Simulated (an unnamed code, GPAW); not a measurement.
# Cutoff, mesh and smearing for a 6-layer slab of Pb(111)

Aim: the settings at which the work function of a 6-layer slab of Pb(111) stops moving.

Calculated with GPAW 26.7.0 and the unnamed code; unnamed-code plane waves; slab in vacuum with a dipole correction, relaxation, in the first sound run; inputs show where later runs differ.

Most raw output is cut from this account.

## Step 1: The structure

The cell holds 6 atoms: 6 Pb. Cell: a = 3.500 Å, b = 3.500 Å, c = 28.289 Å, α = 90.0°, β = 90.0°, γ = 60.0°. Vacuum lies along c.

## Step 2: Relaxation

Forces are removed first; all later runs use this geometry. The lowest 3 atoms are held at bulk positions and keep their forces.

Contents of input.yaml:

```yaml
crystal:
  lattice:
    - [3.5001785669, 0.0, 0.0]
    - [1.7500892834, 3.0312435567, 0.0]
    - [0.0, 0.0, 28.2894191624]
  atoms:
    - { symbol: Pb, position: [0.3333333333, 0.3333333333, 0.2474423374] }
    - { symbol: Pb, position: [0.6666666667, 0.6666666667, 0.3484654024] }
    - { symbol: Pb, position: [0.0, 0.0, 0.4494884675] }
    - { symbol: Pb, position: [0.3333333333, 0.3333333333, 0.5505115325] }
    - { symbol: Pb, position: [0.6666666667, 0.6666666667, 0.6515345976] }
    - { symbol: Pb, position: [0.0, 0.0, 0.7525576626] }
kpoints:
  mp_grid: { grid: [10, 10, 1] }
hamiltonian:
  xc: pbe
scf:
  occupations: { method: fermi_dirac, width: 0.1 }
efield:
  axis: 3
  dipole_correction: true
  ramp_width: 0.05
relax:
  f_tol: 0.02
  max_steps: 60
  constraints: [{ sites: [0, 1, 2] }]
output:
  write_potential: true
  write_density: true
  volumetric_format: npy
```

The run is started by

```
dft run input.yaml --threads 4 --pin off --max-ram 8192MiB --backend cpu --events-out ev --progress --plain --runs-dir out
```

Run time: 12 s. Hardware: 4 threads of Arm Neoverse V2, shared host; peak memory 0.69 GiB.

Step by step:

| step | energy less that of the first step (eV) | largest force component (eV/Å) |
| --- | --- | --- |
| 1 | 0.0000 | 0.2342 |
| 2 | -0.0196 | 0.0610 |
| 3 | -0.0206 | 0.0059 |

The run keeps the 6 symmetry operations that it works with, so distortions that break them were not tested.

The atoms that moved most (Å):

| atom | dx | dy | dz | length |
| --- | --- | --- | --- | --- |
| Pb5 | 0.000 | 0.000 | 0.230 | 0.230 |
| Pb6 | 0.000 | 0.000 | 0.160 | 0.160 |
| Pb4 | 0.000 | 0.000 | 0.097 | 0.097 |

The relaxed structure:

```xyz
6
Lattice="3.5002 0.0000 0.0000 1.7501 3.0312 0.0000 0.0000 0.0000 28.2894" Properties=species:S:1:pos:R:3
Pb    1.7501    1.0104    7.0000
Pb    3.5002    2.0208    9.8579
Pb    0.0000    0.0000   12.7158
Pb    1.7501    1.0104   15.6710
Pb    3.5002    2.0208   18.6618
Pb    0.0000    0.0000   21.4498
```

This step gave:

```yaml
free_energy: -71438.1367 eV
smearing_term_ts: 0.1135 eV
symmetry_operations: 6
upper_work_function: 3.774 eV
lower_work_function: 3.756 eV
dipole_along_the_normal: -0.001074 e·Å
dipole_field: -6.47e-4 V/Å
vacuum_level_above: 8.950 eV
vacuum_level_below: 8.932 eV
```

The electrostatic potential energy of an electron (with the applied field's), less the Fermi level, planar mean oscillates, so the rows of the table below give means over windows of 2.87 Å about each position, cut where the curve ends. Its maxima inside the range that stand out by 2 % of the span (Å: eV): 8.4: 1.20, 11.3: 1.09, 14.1: 1.46, 17.2: 1.53, 20.0: 0.956. Its minima: 7.1: -11.8, 9.9: -11.8, 12.7: -11.9, 15.6: -11.9, 18.7: -11.8, 21.5: -11.8.

The electrostatic potential energy of an electron (with the applied field's), less the Fermi level, planar mean by z; means over each step:

z (Å), electrostatic potential energy of an electron (with the applied field's), less the Fermi level, planar mean (eV) and a bar from the least value:
```
     1.44        3.8 ##############################
     4.30        3.4 #############################
     7.17       -5.4 
    10.04       -5.5 
    12.91       -5.5 
    15.78       -5.4 
    18.65       -5.4 
    21.52       -5.3 
    24.39        3.6 #############################
    27.26        3.8 ##############################
```

The valence density, planar mean oscillates, so the rows of the table below give means over windows of 2.8 Å about each position, cut where the curve ends. Its maxima inside the range that stand out by 2 % of the span (Å: e/Å³): 7.1: 1.07, 9.9: 1.08, 12.7: 1.08, 15.6: 1.07, 18.7: 1.08, 21.5: 1.07. Its minima: 8.4: 0.107, 11.3: 0.105, 14.1: 0.0951, 17.1: 0.0903, 20.0: 0.116.

Valence density, planar mean against z; means over each step:

z (Å), valence density, planar mean (e/Å³) and a bar:
```
     1.40       0.00 
     4.20       0.01 
     7.00       0.46 #############################
     9.80       0.47 ##############################
    12.60       0.47 ##############################
    15.40       0.46 ##############################
    18.20       0.46 #############################
    21.00       0.47 ##############################
    23.80       0.02 ##
    26.60       0.00
```

The relaxation lowered the energy of the cell by 0.0206 eV.

## Step 3: The slab's potential

The work function is the vacuum plateau of the electrostatic potential less the Fermi level; a dipole layer lets the two faces have plateaus of their own.

This step: GPAW, PAW setups; slab in vacuum (GPAW 26.7.0).

Contents of run.py:

```python
import json
import numpy as np
from ase import Atoms
from gpaw import GPAW, PW

slab = Atoms(
    ['Pb', 'Pb', 'Pb', 'Pb', 'Pb', 'Pb'],
    positions=[
        [1.75009, 1.01041, 7.00000],
        [3.50018, 2.02083, 9.85788],
        [0.00000, 0.00000, 12.71577],
        [1.75009, 1.01041, 15.67104],
        [3.50018, 2.02083, 18.66184],
        [-0.00000, 0.00000, 21.44976]],
    cell=[[3.50018, 0.0, 0.0], [1.75009, 3.03124, 0.0], [0.0, 0.0, 28.28942]],
    pbc=[True, True, False])

slab.calc = GPAW(mode=PW(400), xc='PBE', kpts={'size': (10, 10, 1), 'gamma': True},
                 occupations={'name': 'fermi-dirac', 'width': 0.1}, nbands='140%',
                 convergence={'density': 1e-05}, maxiter=200,
                 poissonsolver={'dipolelayer': 'xy'},
                 symmetry={'tolerance': 1e-3}, txt='slab.txt')
result = {}
energy = slab.get_potential_energy()
fermi = slab.calc.get_fermi_level()
v = slab.calc.get_electrostatic_potential().mean((0, 1)) - fermi
n = slab.calc.get_pseudo_density().mean((0, 1))
L = slab.cell[2, 2]
z = np.arange(len(v)) * L / len(v)
low, high = slab.positions[:, 2].min(), slab.positions[:, 2].max()
below, above = np.interp([low - 4.8, high + 4.8], z, v)
slopes = [np.interp(x, z, np.gradient(v, z)) for x in (low - 4.8, high + 4.8)]
eps = np.array([[slab.calc.get_eigenvalues(k, s) for k in range(len(slab.calc.get_ibz_k_points()))]
                for s in range(slab.calc.get_number_of_spins())]) - fermi
top, bottom = eps[eps < 0].max(), eps[eps > 0].min()
dipole = slab.get_dipole_moment()[2]
print(f'energy {energy:.4f} eV, Fermi level {fermi:.4f} eV, dipole {dipole:.5f} e A')
print(f'potential 4.8 A off the faces, from the Fermi level: lower {below:.4f} eV, upper {above:.4f} eV')
print(f'slope of the potential there: lower {slopes[0]:.5f}, upper {slopes[1]:.5f} eV/A')
print(f'nearest levels on the mesh: {top:.4f} and {bottom:.4f} eV')
print('magnetic moment', round(slab.get_magnetic_moment(), 3))
result.update(energy=energy, fermi=fermi, dipole=dipole, below=below, above=above, slopes=slopes, edges=[top, bottom],
              z=z.tolist(), v=v.tolist(), n=n.tolist(), positions=slab.positions.tolist(),
              forces=slab.get_forces(apply_constraint=False).tolist(), moments=slab.get_magnetic_moments().tolist())
json.dump(result, open('result.json', 'w'))
```

The run is started by

```
OMP_NUM_THREADS=1 OPENBLAS_NUM_THREADS=1 python run.py
```

Numbers from this step:

* dipole along the normal: -7.96e-4 e·Å
* levels nearest the Fermi level on the mesh: -0.09158, 0.003313 eV from the Fermi level
* upper work function: 3.798 eV
* lower work function: 3.776 eV

The electrostatic potential energy of an electron (without an applied field's), less the Fermi level, planar mean oscillates, so the rows of the table below give means over windows of 2.83 Å about each position, cut where the curve ends. Its maxima inside the range that stand out by 2 % of the span (Å: eV): 8.5: 1.20, 11.3: 1.14, 14.1: 1.48, 17.2: 1.60, 20.0: 0.965. Its minima: 7.0: -21.8, 9.8: -21.9, 12.7: -21.8, 15.7: -21.8, 18.7: -21.9, 21.5: -21.8.

Table of electrostatic potential energy of an electron (without an applied field's), less the Fermi level, planar mean by z; means over each step:

z (Å), electrostatic potential energy of an electron (without an applied field's), less the Fermi level, planar mean (eV) and a bar from the least value:
```
     1.42        3.8 ##############################
     4.25        3.5 #############################
     7.08       -7.6 
     9.91       -7.7 
    12.73       -7.7 
    15.57       -7.6 
    18.39       -7.6 
    21.23       -7.7 
    24.05        3.4 #############################
    26.88        3.8 ##############################
```

The pseudo valence density, planar mean oscillates, so the rows of the table below give means over windows of 2.93 Å about each position, cut where the curve ends. Its maxima inside the range that stand out by 2 % of the span (Å: e/Å³): 6.9: 1.16, 9.8: 1.20, 12.8: 1.18, 15.7: 1.19, 18.7: 1.20, 21.4: 1.17. Its minima: 8.4: 0.108, 11.3: 0.105, 14.2: 0.0955, 17.2: 0.0894, 20.1: 0.117.

Pseudo valence density, planar mean against z; means over each step:

z (Å), pseudo valence density, planar mean (e/Å³) and a bar:
```
     1.47       0.00 
     4.40       0.01 #
     7.33       0.45 ##############################
    10.26       0.45 ##############################
    13.19       0.45 #############################
    16.12       0.45 #############################
    19.05       0.46 ##############################
    21.98       0.43 ############################
    24.91       0.00 
    27.84       0.00
```

Force by atom:

| atom | x (eV/Å) | y (eV/Å) | z (eV/Å) | size |
| --- | --- | --- | --- | --- |
| Pb1 | 0.000 | 0.000 | 0.084 | 0.084 |
| Pb2 | 0.000 | 0.000 | -0.212 | 0.212 |
| Pb3 | 0.000 | 0.000 | 0.137 | 0.137 |
| Pb4 | 0.000 | 0.000 | -0.004 | 0.004 |
| Pb5 | 0.000 | 0.000 | 0.015 | 0.015 |
| Pb6 | 0.000 | 0.000 | -0.019 | 0.019 |

The potential is flat to 0.001 eV/Å where it is read, so the vacuum is wide enough. The geometry is the other program's minimum; here the largest force on a free atom is 0.019 eV/Å.

## Step 4: Cutoff 200

The cutoff limits how sharply the smooth valence waves can vary, which tells mostly near the atoms.

run.py, as its differences from that of step 3:

```diff
@@ -17,3 +17,3 @@
 
-slab.calc = GPAW(mode=PW(400), xc='PBE', kpts={'size': (10, 10, 1), 'gamma': True},
+slab.calc = GPAW(mode=PW(200), xc='PBE', kpts={'size': (10, 10, 1), 'gamma': True},
                  occupations={'name': 'fermi-dirac', 'width': 0.1}, nbands='140%',
```

The run finished. A setting was moved off its sound value on purpose, so it serves as a test and not as the result.

The fault put into the input: a cutoff under that of the base run: the energy of the cell lies 5.2 eV from the base value (ecut = 200).

The two runs compared:

| quantity | this run | sound run | difference |
| --- | --- | --- | --- |
| dipole along the normal (e·Å) | -0.0033220 | -7.960e-4 | -0.00253 |
| upper work function (eV) | 3.7957 | 3.7982 | -0.00248 |
| lower work function (eV) | 3.7850 | 3.7759 | 0.00914 |

## Step 5: Cutoff 300

run.py, as its differences from that of step 4:

```diff
@@ -17,3 +17,3 @@
 
-slab.calc = GPAW(mode=PW(200), xc='PBE', kpts={'size': (10, 10, 1), 'gamma': True},
+slab.calc = GPAW(mode=PW(300), xc='PBE', kpts={'size': (10, 10, 1), 'gamma': True},
                  occupations={'name': 'fermi-dirac', 'width': 0.1}, nbands='140%',
```

The run finished. A setting was moved off its sound value on purpose, so it serves as a test and not as the result.

The fault put into the input: a cutoff under that of the base run: the energy of the cell lies 2.6 eV from the base value (ecut = 300).

Side by side:

| quantity | this run | sound run | difference |
| --- | --- | --- | --- |
| upper work function (eV) | 3.8004 | 3.7982 | 0.00226 |
| lower work function (eV) | 3.7787 | 3.7759 | 0.00283 |

## Step 6: Cutoff 700: ecut = 700

run.py, as its differences from that of step 5:

```diff
@@ -17,3 +17,3 @@
 
-slab.calc = GPAW(mode=PW(300), xc='PBE', kpts={'size': (10, 10, 1), 'gamma': True},
+slab.calc = GPAW(mode=PW(700), xc='PBE', kpts={'size': (10, 10, 1), 'gamma': True},
                  occupations={'name': 'fermi-dirac', 'width': 0.1}, nbands='140%',
```

Numbers from this step:

| Item | Value |
| --- | --- |
| dipole along the normal | -7.93e-4 e·Å |
| levels nearest the Fermi level on the mesh | -0.09206, 0.003502 eV from the Fermi level |

The electrostatic potential energy of an electron (without an applied field's), less the Fermi level, planar mean oscillates, so the rows of the table below give means over windows of 2.91 Å about each position, cut where the curve ends. Its maxima inside the range that stand out by 2 % of the span (Å: eV): 8.4: 1.22, 11.3: 1.14, 14.2: 1.49, 17.1: 1.59, 20.1: 0.921. Its minima: 7.0: -21.7, 9.8: -21.5, 12.8: -21.7, 15.7: -21.9, 18.7: -21.9, 21.4: -21.8.

The electrostatic potential energy of an electron (without an applied field's), less the Fermi level, planar mean by z; means over each step:

| z (Å) | electrostatic potential energy of an electron (without an applied field's), less the Fermi level, planar mean (eV) |
| --- | --- |
| 1.46 | 3.78 |
| 4.37 | 3.38 |
| 7.28 | -7.40 |
| 10.19 | -7.44 |
| 13.10 | -7.39 |
| 16.01 | -7.35 |
| 18.91 | -7.46 |
| 21.83 | -7.04 |
| 24.73 | 3.72 |
| 27.65 | 3.80 |

The pseudo valence density, planar mean oscillates, so the rows of the table below give means over windows of 2.91 Å about each position, cut where the curve ends. Its maxima inside the range that stand out by 2 % of the span (Å: e/Å³): 7.0: 1.19, 9.9: 1.20, 12.8: 1.19, 15.7: 1.20, 18.6: 1.17, 21.5: 1.19. Its minima: 8.4: 0.107, 11.3: 0.105, 14.2: 0.0949, 17.1: 0.0894, 20.0: 0.116.

The pseudo valence density, planar mean by z; means over each step:

| z (Å) | pseudo valence density, planar mean (e/Å³) |
| --- | --- |
| 1.46 | 1.3e-5 |
| 4.37 | 0.0128 |
| 7.28 | 0.453 |
| 10.19 | 0.456 |
| 13.10 | 0.452 |
| 16.01 | 0.450 |
| 18.91 | 0.458 |
| 21.83 | 0.437 |
| 24.73 | 0.00259 |
| 27.65 | 4.2e-6 |

Force by atom:

| atom | x (eV/Å) | y (eV/Å) | z (eV/Å) | size |
| --- | --- | --- | --- | --- |
| Pb1 | 0.000 | 0.000 | 0.087 | 0.087 |
| Pb2 | 0.000 | 0.000 | -0.213 | 0.213 |
| Pb3 | 0.000 | 0.000 | 0.139 | 0.139 |
| Pb4 | 0.000 | 0.000 | -0.007 | 0.007 |
| Pb5 | 0.000 | 0.000 | 0.013 | 0.013 |
| Pb6 | 0.000 | 0.000 | -0.020 | 0.020 |

The upper face's work function is 3.798 eV, against 3.798 eV in the first plane-wave PBE run at this geometry.

## Step 7: K mesh 3×3

The mesh in the plane samples the bands: a metal's Fermi level needs it dense, and band edges must lie on it.

run.py, as its differences from that of step 6:

```diff
@@ -17,3 +17,3 @@
 
-slab.calc = GPAW(mode=PW(700), xc='PBE', kpts={'size': (10, 10, 1), 'gamma': True},
+slab.calc = GPAW(mode=PW(400), xc='PBE', kpts={'size': (3, 3, 1), 'gamma': True},
                  occupations={'name': 'fermi-dirac', 'width': 0.1}, nbands='140%',
```

The run finished with changed settings (kpts = [3, 3]); it serves as a test.

The two runs compared:

| quantity | this run | sound run | difference |
| --- | --- | --- | --- |
| upper work function (eV) | 3.7869 | 3.7982 | -0.0113 |
| lower work function (eV) | 3.7551 | 3.7759 | -0.0208 |

## Step 8: K mesh 6×6

run.py, as its differences from that of step 7:

```diff
@@ -17,3 +17,3 @@
 
-slab.calc = GPAW(mode=PW(400), xc='PBE', kpts={'size': (3, 3, 1), 'gamma': True},
+slab.calc = GPAW(mode=PW(400), xc='PBE', kpts={'size': (6, 6, 1), 'gamma': True},
                  occupations={'name': 'fermi-dirac', 'width': 0.1}, nbands='140%',
```

The run finished with changed settings (kpts = [6, 6]); it serves as a test.

The two runs compared:

| quantity | this run | sound run | difference |
| --- | --- | --- | --- |
| upper work function (eV) | 3.8178 | 3.7982 | 0.0196 |
| lower work function (eV) | 3.8076 | 3.7759 | 0.0317 |

One result that differs is the lower work function, 3.81 eV against 3.78 eV.

## Step 9: K mesh 15×15: kpts = [15, 15]

run.py, as its differences from that of step 8:

```diff
@@ -17,3 +17,3 @@
 
-slab.calc = GPAW(mode=PW(400), xc='PBE', kpts={'size': (6, 6, 1), 'gamma': True},
+slab.calc = GPAW(mode=PW(400), xc='PBE', kpts={'size': (15, 15, 1), 'gamma': True},
                  occupations={'name': 'fermi-dirac', 'width': 0.1}, nbands='140%',
```

This step gave:

```
dipole along the normal                    : -4.29e-4 e·Å
levels nearest the Fermi level on the mesh : -0.02063, 0.05729 eV from the Fermi level
upper work function                        : 3.787 eV
lower work function                        : 3.771 eV
```

The electrostatic potential energy of an electron (without an applied field's), less the Fermi level, planar mean oscillates, so the rows of the table below give means over windows of 2.83 Å about each position, cut where the curve ends. Its maxima inside the range that stand out by 2 % of the span (Å: eV): 8.5: 1.18, 11.3: 1.13, 14.1: 1.47, 17.2: 1.58, 20.0: 0.941. Its minima: 7.0: -21.8, 9.8: -21.9, 12.7: -21.8, 15.7: -21.8, 18.7: -21.9, 21.5: -21.8.

The electrostatic potential energy of an electron (without an applied field's), less the Fermi level, planar mean by z; means over each step:

| z (Å) | electrostatic potential energy of an electron (without an applied field's), less the Fermi level, planar mean (eV) |
| --- | --- |
| 1.42 | 3.77 |
| 4.25 | 3.50 |
| 7.08 | -7.61 |
| 9.91 | -7.69 |
| 12.73 | -7.70 |
| 15.57 | -7.65 |
| 18.39 | -7.59 |
| 21.23 | -7.68 |
| 24.05 | 3.40 |
| 26.88 | 3.79 |

The upper face's work function is 3.787 eV, against 3.798 eV in the first plane-wave PBE run at this geometry.

## Step 10: Scheme Fermi-Dirac, smearing 0.3

Smearing changes the occupations near the Fermi level, and with them the level itself. Smearing helps the SCF of a metal converge, but it blurs occupations at band edges near the Fermi level.

run.py, as its differences from that of step 9:

```diff
@@ -17,4 +17,4 @@
 
-slab.calc = GPAW(mode=PW(400), xc='PBE', kpts={'size': (15, 15, 1), 'gamma': True},
-                 occupations={'name': 'fermi-dirac', 'width': 0.1}, nbands='140%',
+slab.calc = GPAW(mode=PW(400), xc='PBE', kpts={'size': (10, 10, 1), 'gamma': True},
+                 occupations={'name': 'fermi-dirac', 'width': 0.3}, nbands='140%',
                  convergence={'density': 1e-05}, maxiter=200,
```

This step gave:

```
dipole along the normal                    : -2.58e-4 e·Å
levels nearest the Fermi level on the mesh : -0.002486, 0.003174 eV from the Fermi level
upper work function                        : 3.816 eV
lower work function                        : 3.803 eV
```

The upper face's work function is 3.816 eV, against 3.798 eV in the first plane-wave PBE run at this geometry.

[end of part 1 of 2]

[Logs are printed without paths, hosts, clocks, repeated set-up lines and the standing remarks that a program may print on its own settings, such as how far it seeks lower states.]

[Hosts, paths, dates, database ids (printed as entryN), source tags and the programs' standing remarks are cut or masked in the printed files.]
